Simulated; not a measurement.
**AlFe (Pm-3m): a volume series of phonon spectra**

Wanted: mode Grüneisen parameters of AlFe and a free-energy fit over volumes.

Program: an electronic-structure code. Level of theory: DFT PBEsol, scalar-relativistic, plane waves, PAW. Results are calculated unless marked as measured.

This is a report of a sequence of runs, with most program output left out.

### 1. Set-up

Symmetry: Pm-3m, No. 221, cubic system. The conventional cell has a = 2.910 Å, b = 2.910 Å, c = 2.910 Å, α = 90.00°, β = 90.00°, γ = 90.00°. Nearest to Al lie 8 Fe at 2.52 Å. Fe has 8 Al at 2.52 Å nearest. Farther neighbours are not listed.

### 2. A first coarse run

A cheap single point shows whether the cell is a metal or an insulator and how far it is from rest; that sets the k-mesh and the occupations of what follows.

Input file input.yaml:

```yaml
crystal:
  lattice:
    - [2.91, 0.0, 0.0]
    - [0.0, 2.91, 0.0]
    - [0.0, 0.0, 2.91]
  atoms:
    - { symbol: Al, position: [0.0, 0.0, 0.0] }
    - { symbol: Fe, position: [0.5, 0.5, 0.5], spin: 4.0 }
kpoints:
  mp_grid: { grid: [6, 6, 6] }
hamiltonian:
  xc: pbesol
scf:
  occupations: { method: gaussian, width: 0.1 }
  lower_state_search: "off"
output:
  forces: true
  stress: true
  eigenvalues: true
  populations: true
magnetization:
  spin_polarized: true
```

The run is started by

```
$ dft run input.yaml --threads 4 --pin off --max-ram 8192MiB --backend cpu --events-out ev --progress --plain --runs-dir out
```

It took 0.6 s on 4 threads of Intel Xeon 6975P-C (Granite Rapids), shared host; peak memory 0.33 GiB.

Numbers from this step:

```yaml
magnetization: 0.7374 μB
absolute_magnetization: 0.8298 μB
site_moments: -0.02469, 0.7642 μB
pressure: -11.12 GPa
volume_per_atom: 12.32 Å³
gap_on_the_k_mesh: 0 eV
```

Site moment by atom:

```tsv
atom	site moment (μB)
Al1	-0.025
Fe2	0.764
```

The start is under -11 GPa at this level and looks like a metal on this mesh.

### 3. A loose first relaxation

The start is far from rest, so a relaxation with loose thresholds first brings it near the minimum.

input.yaml, the sections that differ from step 2:

```yaml
crystal:
  lattice:
    - [2.91, 0.0, 0.0]
    - [0.0, 2.91, 0.0]
    - [0.0, 0.0, 2.91]
  atoms:
    - { symbol: Al, position: [0.0, 0.0, 0.0] }
    - { symbol: Fe, position: [0.5, 0.5, 0.5], spin: 0.84 }
scf:
  occupations: { method: gaussian, width: 0.1 }
relax:
  adjacent_minimum: "off"
  f_tol: 0.05
  max_steps: 80
  cell: { stress_tol: 0.5 }
# kpoints, hamiltonian, output, magnetization: as in step 2
```

The job ended after 1.7 s (4 threads; peak memory 0.36 GiB; 4.6 s of CPU time).

Relaxation path:

```tsv
step	energy less that of the first step (eV)	largest force component (eV/Å)	pressure (GPa)	volume (Å³)
1	0.0000	0.0000	-11.12	24.64
2	-0.0537	0.0000	-3.75	23.52
3	-0.0596	0.0000	0.43	22.99
4*	-0.0591	0.0000	0.39	22.99
```

Relaxation steps marked * repeat the geometry before them on a plane-wave basis chosen anew for their cell, so energy and pressure can jump there.

Forces are held to the 48 operations that the run works with; a distortion that breaks them can't arise in this run.

```tsv
conventional cell, symmetrised	before	after	change
a (Å)	2.910	2.843	-2.3 %
b (Å)	2.910	2.843	-2.3 %
c (Å)	2.910	2.843	-2.3 %
volume (Å³/atom)	12.32	11.49	-6.7 %
```

Final coordinates:

```cif
data_structure
_symmetry_space_group_name_H-M 'P 1'
_symmetry_Int_Tables_number 1
_cell_length_a 2.8433
_cell_length_b 2.8433
_cell_length_c 2.8433
_cell_angle_alpha 90.000
_cell_angle_beta 90.000
_cell_angle_gamma 90.000
_cell_volume 22.99
loop_
_atom_site_label
_atom_site_type_symbol
_atom_site_fract_x
_atom_site_fract_y
_atom_site_fract_z
_atom_site_occupancy
Al1 Al 0.00000 0.00000 0.00000 1
Fe2 Fe 0.50000 0.50000 0.50000 1
```

This step gave:

* magnetization: 0.6972 μB
* absolute magnetization: 0.7743 μB
* site moments: -0.01990, 0.7144 μB
* pressure: 0.3929 GPa
* volume per atom: 11.49 Å³

Site moment by atom:

```tsv
atom	site moment (μB)
Al1	-0.020
Fe2	0.714
```

The relaxation ends with a pressure of 0.39 GPa.

### 4. Finding the static equilibrium

The vibrations must be taken about the equilibrium of this functional, not about the starting cell, so the structure is relaxed.

input.yaml, the sections that differ from step 3:

```yaml
crystal:
  lattice:
    - [2.8432578876, 0.0, 0.0]
    - [0.0, 2.8432578876, 0.0]
    - [0.0, 0.0, 2.8432578876]
  atoms:
    - { symbol: Al, position: [0.0, 0.0, 0.0] }
    - { symbol: Fe, position: [0.5, 0.5, 0.5], spin: 0.79 }
kpoints:
  mp_grid: { grid: [14, 14, 14] }
relax:
  adjacent_minimum: "off"
  f_tol: 0.005
  max_steps: 80
  cell: { stress_tol: 0.05 }
# hamiltonian, scf, output, magnetization: as in step 3
```

Wall time 5.4 s (4 threads); peak memory 0.44 GiB; 17 s of CPU time.

Little changed from the start: no atom moved by 0.005 Å and no cell edge by 0.1 %.

This step gave:

```
magnetization          : 0.6588 μB
absolute magnetization : 0.7433 μB
site moments           : -0.02255, 0.6825 μB
pressure               : -2.60e-4 GPa
volume per atom        : 11.51 Å³
```

### 5. Tight relaxation

The relaxation is repeated with tighter thresholds on force and stress, since phonons are sensitive to what is left; a change of mesh or smearing in the input moves the cell too.

input.yaml, the sections that differ from step 4:

```yaml
crystal:
  lattice:
    - [2.8450080821, 0.0, 0.0]
    - [0.0, 2.8450080821, 0.0]
    - [0.0, 0.0, 2.8450080821]
  atoms:
    - { symbol: Al, position: [0.0, 0.0, 0.0] }
    - { symbol: Fe, position: [0.5, 0.5, 0.5], spin: 0.75 }
kpoints:
  mp_grid: { grid: [16, 16, 16] }
scf:
  occupations: { method: gaussian, width: 0.15 }
relax:
  adjacent_minimum: "off"
  f_tol: 0.001
  max_steps: 60
  cell: { stress_tol: 0.01 }
# hamiltonian, output, magnetization: as in step 4
```

Wall time 6.7 s (4 threads); peak memory 0.48 GiB; 23 s of CPU time.

Little changed from the start: no atom moved by 0.005 Å and no cell edge by 0.1 %.

This step gave:

| Property | Result |
| --- | --- |
| magnetization | 0.6822 μB |
| absolute magnetization | 0.7676 μB |
| site moments | -0.02323, 0.7047 μB |
| pressure | 2.75e-4 GPa |
| volume per atom | 11.52 Å³ |

The residual pressure is 2.8e-4 GPa, small enough for phonons.

### 6. Phonons, V/V0 1

The same q-mesh and k-mesh are kept at every volume, so that much of their error can cancel in the differences.

input.yaml, the sections that differ from step 5:

```yaml
crystal:
  lattice:
    - [2.8455585126, 0.0, 0.0]
    - [0.0, 2.8455585126, 0.0]
    - [0.0, 0.0, 2.8455585126]
  atoms:
    - { symbol: Al, position: [0.0, 0.0, 0.0] }
    - { symbol: Fe, position: [0.5, 0.5, 0.5], spin: 0.78 }
output:
  eigenvalues: true
  populations: true
phonons:
  method: dfpt
  qmesh: [4, 4, 4]
  temperatures: { t_max: 1000, t_step: 50 }
  qpath:
    path:
      - [[0.0, 0.0, 0.0], [0.0, 0.5, 0.0], [0.5, 0.5, 0.0], [0.0, 0.0, 0.0], [0.5, 0.5, 0.5], [0.0, 0.5, 0.0]]
      - [[0.5, 0.5, 0.5], [0.5, 0.5, 0.0]]
    npoints: 10
# kpoints, hamiltonian, scf, magnetization: as in step 5
# relax: removed
```

Elapsed: 6.3 min, on 4 threads; peak memory 3.8 GiB; 23 min of CPU time.

This step gave:

* Γ frequencies: 0, 0, 0, 358.5, 358.5, 358.5 cm⁻¹ (negative: imaginary)
* lowest frequency on the path: 0 cm⁻¹
* zero-point energy: 0.09621 eV/cell
* point group: m-3m
* highest frequency: 398.7 cm⁻¹
* Debye temperature from the second moment: 512 K

No LO-TO term. The phonon branches at the labelled points (cm⁻¹):

```tsv
point	branch 1	branch 2	branch 3	branch 4	branch 5	branch 6
Γ	0	0	0	358	358	358
halfway	142	142	167	331	335	335
X	226	230	230	291	291	294
halfway	127	160	249	294	358	365
M	116	116	272	298	399	399
halfway	91	189	209	302	323	374
Γ	0	0	0	358	358	358
halfway	152	152	168	339	357	357
R	233	233	233	360	360	360
halfway	151	161	219	326	364	386
X	226	230	230	291	291	294
jump to R	233	233	233	360	360	360
halfway	176	176	237	330	384	384
M	116	116	272	298	399	399
```

Tetrahedra on 24 24 24, mean over bins of 5 cm⁻¹. Table of phonon density of states by wavenumber; read off at these points:

```tsv
wavenumber (cm⁻¹)	phonon density of states (1/cm⁻¹/cell)
2	0
12	2.0e-5
22	1.0e-4
32	2.3e-4
48	5.8e-4
58	9.2e-4
68	0.00143
78	0.00222
88	0.0035
98	0.00574
108	0.00981
118	0.0173
132	0.0191
142	0.0226
152	0.0273
158	0.03
162	0.0249
172	0.0196
182	0.0177
192	0.0167
208	0.0199
218	0.03
228	0.0211
238	0.00955
248	0.00659
258	0.00455
268	0.00228
282	0
292	0.0170
302	0.0294
312	0.0275
322	0.0247
332	0.0256
342	0.0260
352	0.0254
368	0.0420
378	0.0382
388	0.0286
398	0.00387
```

Harmonic. Thermo, by row:

```tsv
T (K)	F_vib (meV/atom)	S (J/mol-atom/K)	C_V (J/mol-atom/K)
0	48.11	0	0
50	48	0.922	2.785
100	46.54	5.046	9.907
150	42.61	10.17	15.31
200	36.05	15.06	18.57
250	27.09	19.43	20.51
300	16	23.29	21.71
350	3.03	26.7	22.5
400	-11.6	29.74	23.03
450	-27.73	32.47	23.41
500	-45.21	34.95	23.69
550	-63.92	37.22	23.9
600	-83.76	39.31	24.06
650	-104.6	41.24	24.19
700	-126.5	43.04	24.29
750	-149.2	44.72	24.37
800	-172.8	46.29	24.44
850	-197.2	47.77	24.5
900	-222.3	49.18	24.55
950	-248.1	50.51	24.59
1000	-274.6	51.77	24.62
```

The modes has structure finer than the step of the table below, so its rows give means over 10 cm⁻¹, whole bins alone (the curve runs from -10 to 420 cm⁻¹). Peaks (cm⁻¹: height): Al 157.7: 0.00795, 301.1: 0.0260, 368.7: 0.0311; Fe 157.7: 0.0239, 220.0: 0.0267, 368.7: 0.00986.

Phonopy on the run's constants, 19x19x19 mesh, Gaussian sigma 3.1 cm⁻¹. The modes by wavenumber; means over each step; values in 1/cm⁻¹/cell:

```tsv
wavenumber (cm⁻¹)	Al	Fe
0	1.4e-5	2.5e-5
10	6.0e-7	1.2e-6
20	1.0e-5	2.3e-5
30	9.5e-5	2.0e-4
40	1.3e-4	2.8e-4
50	2.3e-4	4.9e-4
60	3.0e-4	6.5e-4
70	5.7e-4	0.00123
80	8.2e-4	0.00183
90	0.00117	0.00271
100	0.00209	0.00506
110	0.00354	0.00924
120	0.00468	0.0127
130	0.00484	0.0134
140	0.00565	0.0161
150	0.00649	0.0188
160	0.00681	0.0206
170	0.00461	0.0151
180	0.00399	0.0143
190	0.00322	0.0135
200	0.00290	0.0147
210	0.00239	0.0191
220	0.00158	0.0250
230	8.1e-4	0.0170
240	4.6e-4	0.00875
250	2.5e-4	0.00595
260	9.9e-5	0.00401
270	1.1e-5	0.00150
280	4.9e-4	5.4e-5
290	0.0113	3.6e-4
300	0.0248	0.00187
310	0.0241	0.00340
320	0.0209	0.00387
330	0.0204	0.00460
340	0.0205	0.00538
350	0.0195	0.00586
360	0.0236	0.00804
370	0.0302	0.00959
380	0.0279	0.00876
390	0.0161	0.00521
400	0.00255	8.5e-4
410	1.5e-5	6.2e-6
```

No LO-TO term. The modes at Γ (shares of kinetic energy by element, %):

```tsv
mode	frequency (cm⁻¹)	symmetry	Al %	Fe %
1	0.0	T1u	33	67
2	0.0	T1u	33	67
3	0.0	T1u	33	67
4	358.5	T1u	67	33
5	358.5	T1u	67	33
6	358.5	T1u	67	33
```

Displacements in mode 4 (358.5 cm⁻¹), the largest set to 1:
```
Al1  0.00  0.02  1.00
Fe2  0.00 -0.01 -0.48
```

No mode is imaginary beyond numerical noise at the solved wavevectors.

### 7. A cell at another volume, V/V0 1.015

Symmetry fixes every atom, so a single point at the scaled cell gives the energy and pressure of this member.

The cell differs from the one that the last finished run ended in (a 2.846 → 2.860 Å, b 2.846 → 2.860 Å, c 2.846 → 2.860 Å).

input.yaml, the sections that differ from step 6:

```yaml
crystal:
  lattice:
    - [2.8597157531, 0.0, 0.0]
    - [0.0, 2.8597157531, 0.0]
    - [0.0, 0.0, 2.8597157531]
  atoms:
    - { symbol: Al, position: [0.0, 0.0, 0.0] }
    - { symbol: Fe, position: [0.5, 0.5, 0.5], spin: 0.78 }
output:
  forces: true
  stress: true
  eigenvalues: true
  populations: true
# kpoints, hamiltonian, scf, magnetization: as in step 6
# phonons: removed
```

Elapsed: 2 s, on 4 threads; peak memory 0.46 GiB.

Numbers from this step:

| Item | Value |
| --- | --- |
| magnetization | 0.6906 μB |
| absolute magnetization | 0.7807 μB |
| site moments | -0.02454, 0.7162 μB |
| pressure | -2.733 GPa |
| volume per atom | 11.69 Å³ |

The cell carries a net spin moment of 0.69 μB and an absolute one of 0.78 μB.

### 8. Phonons, V/V0 1.015

input.yaml, the sections that differ from step 7:

```yaml
crystal:
  lattice:
    - [2.8597157531, 0.0, 0.0]
    - [0.0, 2.8597157531, 0.0]
    - [0.0, 0.0, 2.8597157531]
  atoms:
    - { symbol: Al, position: [0.0, 0.0, 0.0] }
    - { symbol: Fe, position: [0.5, 0.5, 0.5], spin: 0.79 }
output:
  eigenvalues: true
  populations: true
phonons:
  method: dfpt
  qmesh: [4, 4, 4]
  temperatures: { t_max: 1000, t_step: 50 }
  qpath:
    path:
      - [[0.0, 0.0, 0.0], [0.0, 0.5, 0.0], [0.5, 0.5, 0.0], [0.0, 0.0, 0.0], [0.5, 0.5, 0.5], [0.0, 0.5, 0.0]]
      - [[0.5, 0.5, 0.5], [0.5, 0.5, 0.0]]
    npoints: 10
# kpoints, hamiltonian, scf, magnetization: as in step 7
```

It took 6.4 min on 4 threads; peak memory 3.9 GiB; 23 min of CPU time.

No mode is imaginary beyond numerical noise at the solved wavevectors. The highest zone-centre mode (no LO–TO term) moved by -2.5 % for a volume change of +1.5 %.

### 9. Single point at a scaled cell, V/V0 0.985

The cell differs from the one that the last finished run ended in (a 2.860 → 2.831 Å, b 2.860 → 2.831 Å, c 2.860 → 2.831 Å).

input.yaml, the sections that differ from step 8:

```yaml
crystal:
  lattice:
    - [2.8312589822, 0.0, 0.0]
    - [0.0, 2.8312589822, 0.0]
    - [0.0, 0.0, 2.8312589822]
  atoms:
    - { symbol: Al, position: [0.0, 0.0, 0.0] }
    - { symbol: Fe, position: [0.5, 0.5, 0.5], spin: 0.78 }
output:
  forces: true
  stress: true
  eigenvalues: true
  populations: true
# kpoints, hamiltonian, scf, magnetization: as in step 8
# phonons: removed
```

Elapsed: 2.2 s, on 4 threads; peak memory 0.46 GiB; 7.1 s of CPU time.

The cell carries a net spin moment of 0.67 μB and an absolute one of 0.75 μB.

### 10. Lattice dynamics at this volume, V/V0 0.985

Phonons at this volume give one point of F(V, T); meshes stay fixed along the series.

input.yaml, the sections that differ from step 9:

```yaml
crystal:
  lattice:
    - [2.8312589822, 0.0, 0.0]
    - [0.0, 2.8312589822, 0.0]
    - [0.0, 0.0, 2.8312589822]
  atoms:
    - { symbol: Al, position: [0.0, 0.0, 0.0] }
    - { symbol: Fe, position: [0.5, 0.5, 0.5], spin: 0.76 }
output:
  eigenvalues: true
  populations: true
phonons:
  method: dfpt
  qmesh: [4, 4, 4]
  temperatures: { t_max: 1000, t_step: 50 }
  qpath:
    path:
      - [[0.0, 0.0, 0.0], [0.0, 0.5, 0.0], [0.5, 0.5, 0.0], [0.0, 0.0, 0.0], [0.5, 0.5, 0.5], [0.0, 0.5, 0.0]]
      - [[0.5, 0.5, 0.5], [0.5, 0.5, 0.0]]
    npoints: 10
# kpoints, hamiltonian, scf, magnetization: as in step 9
```

Run time: 6.1 min. Hardware: 4 threads; peak memory 3.8 GiB.

No mode is imaginary beyond numerical noise at the solved wavevectors. The highest zone-centre mode (no LO–TO term) moved by +2.5 % for a volume change of -1.5 %.

### 11. Single point at a scaled cell, V/V0 1.03

The cell differs from the one that the last finished run ended in (a 2.831 → 2.874 Å, b 2.831 → 2.874 Å, c 2.831 → 2.874 Å).

input.yaml, the sections that differ from step 10:

```yaml
crystal:
  lattice:
    - [2.8737341916, 0.0, 0.0]
    - [0.0, 2.8737341916, 0.0]
    - [0.0, 0.0, 2.8737341916]
  atoms:
    - { symbol: Al, position: [0.0, 0.0, 0.0] }
    - { symbol: Fe, position: [0.5, 0.5, 0.5], spin: 0.78 }
output:
  forces: true
  stress: true
  eigenvalues: true
  populations: true
# kpoints, hamiltonian, scf, magnetization: as in step 10
# phonons: removed
```

Wall time 1.9 s (4 threads); peak memory 0.47 GiB.

The cell carries a net spin moment of 0.70 μB and an absolute one of 0.79 μB.

### 12. Lattice dynamics at this volume, V/V0 1.03

input.yaml, the sections that differ from step 11:

```yaml
crystal:
  lattice:
    - [2.8737341916, 0.0, 0.0]
    - [0.0, 2.8737341916, 0.0]
    - [0.0, 0.0, 2.8737341916]
  atoms:
    - { symbol: Al, position: [0.0, 0.0, 0.0] }
    - { symbol: Fe, position: [0.5, 0.5, 0.5], spin: 0.8 }
output:
  eigenvalues: true
  populations: true
phonons:
  method: dfpt
  qmesh: [4, 4, 4]
  temperatures: { t_max: 1000, t_step: 50 }
  qpath:
    path:
      - [[0.0, 0.0, 0.0], [0.0, 0.5, 0.0], [0.5, 0.5, 0.0], [0.0, 0.0, 0.0], [0.5, 0.5, 0.5], [0.0, 0.5, 0.0]]
      - [[0.5, 0.5, 0.5], [0.5, 0.5, 0.0]]
    npoints: 10
# kpoints, hamiltonian, scf, magnetization: as in step 11
```

It took 6.3 min on 4 threads; peak memory 3.9 GiB; 23 min of CPU time.

No mode is imaginary beyond numerical noise at the solved wavevectors. The highest zone-centre mode (no LO–TO term) moved by -4.9 % for a volume change of +3.0 %.

### 13. Single point at a scaled cell, V/V0 0.97

The cell differs from the one that the last finished run ended in (a 2.874 → 2.817 Å, b 2.874 → 2.817 Å, c 2.874 → 2.817 Å).

input.yaml, the sections that differ from step 12:

```yaml
crystal:
  lattice:
    - [2.816813532, 0.0, 0.0]
    - [0.0, 2.816813532, 0.0]
    - [0.0, 0.0, 2.816813532]
  atoms:
    - { symbol: Al, position: [0.0, 0.0, 0.0] }
    - { symbol: Fe, position: [0.5, 0.5, 0.5], spin: 0.78 }
output:
  forces: true
  stress: true
  eigenvalues: true
  populations: true
# kpoints, hamiltonian, scf, magnetization: as in step 12
# phonons: removed
```

Run time: 2.1 s. Hardware: 4 threads; peak memory 0.46 GiB; 6.4 s of CPU time.

The cell carries a net spin moment of 0.67 μB and an absolute one of 0.74 μB.

### 14. Phonons, V/V0 0.97

input.yaml, the sections that differ from step 13:

```yaml
crystal:
  lattice:
    - [2.816813532, 0.0, 0.0]
    - [0.0, 2.816813532, 0.0]
    - [0.0, 0.0, 2.816813532]
  atoms:
    - { symbol: Al, position: [0.0, 0.0, 0.0] }
    - { symbol: Fe, position: [0.5, 0.5, 0.5], spin: 0.75 }
output:
  eigenvalues: true
  populations: true
phonons:
  method: dfpt
  qmesh: [4, 4, 4]
  temperatures: { t_max: 1000, t_step: 50 }
  qpath:
    path:
      - [[0.0, 0.0, 0.0], [0.0, 0.5, 0.0], [0.5, 0.5, 0.0], [0.0, 0.0, 0.0], [0.5, 0.5, 0.5], [0.0, 0.5, 0.0]]
      - [[0.5, 0.5, 0.5], [0.5, 0.5, 0.0]]
    npoints: 10
# kpoints, hamiltonian, scf, magnetization: as in step 13
```

Wall time 5.9 min (4 threads); peak memory 3.8 GiB.

No LO-TO term. Phonon branches along the path, in cm⁻¹:

```tsv
point	branch 1	branch 2	branch 3	branch 4	branch 5	branch 6
Γ	0	0	0	377	377	377
halfway	148	148	178	352	352	352
X	240	241	241	306	306	319
halfway	142	169	260	309	378	388
M	122	122	282	312	421	421
halfway	97	197	223	321	339	395
Γ	0	0	0	377	377	377
halfway	162	162	182	358	376	376
R	248	248	248	378	378	378
halfway	162	170	232	342	384	407
X	240	241	241	306	306	319
jump to R	248	248	248	378	378	378
halfway	186	186	251	346	405	405
M	122	122	282	312	421	421
```

No mode is imaginary beyond numerical noise at the solved wavevectors. The highest zone-centre mode (no LO–TO term) moved by +5.1 % for a volume change of -3.0 %.

### 15. A cell at another volume, V/V0 1.05

The cell differs from the one that the last finished run ended in (a 2.817 → 2.892 Å, b 2.817 → 2.892 Å, c 2.817 → 2.892 Å).

input.yaml, the sections that differ from step 14:

```yaml
crystal:
  lattice:
    - [2.8922153053, 0.0, 0.0]
    - [0.0, 2.8922153053, 0.0]
    - [0.0, 0.0, 2.8922153053]
  atoms:
    - { symbol: Al, position: [0.0, 0.0, 0.0] }
    - { symbol: Fe, position: [0.5, 0.5, 0.5], spin: 0.78 }
output:
  forces: true
  stress: true
  eigenvalues: true
  populations: true
# kpoints, hamiltonian, scf, magnetization: as in step 14
# phonons: removed
```

Run time: 1.9 s. Hardware: 4 threads; peak memory 0.47 GiB.

The cell carries a net spin moment of 0.71 μB and an absolute one of 0.81 μB.

(Part 1 of 2 ends here.)

[Logs are printed without paths, hosts, clocks, repeated set-up lines and the standing remarks that a program may print on its own settings, such as how far it seeks lower states.]

[Hosts, paths, dates, database ids (printed as entryN), source tags and the programs' standing remarks are cut or masked in the printed files.]

[A step with changed settings may run another functional than the one named; its input shows which.]

[Of the runs on displaced cells, only some may be shown.]
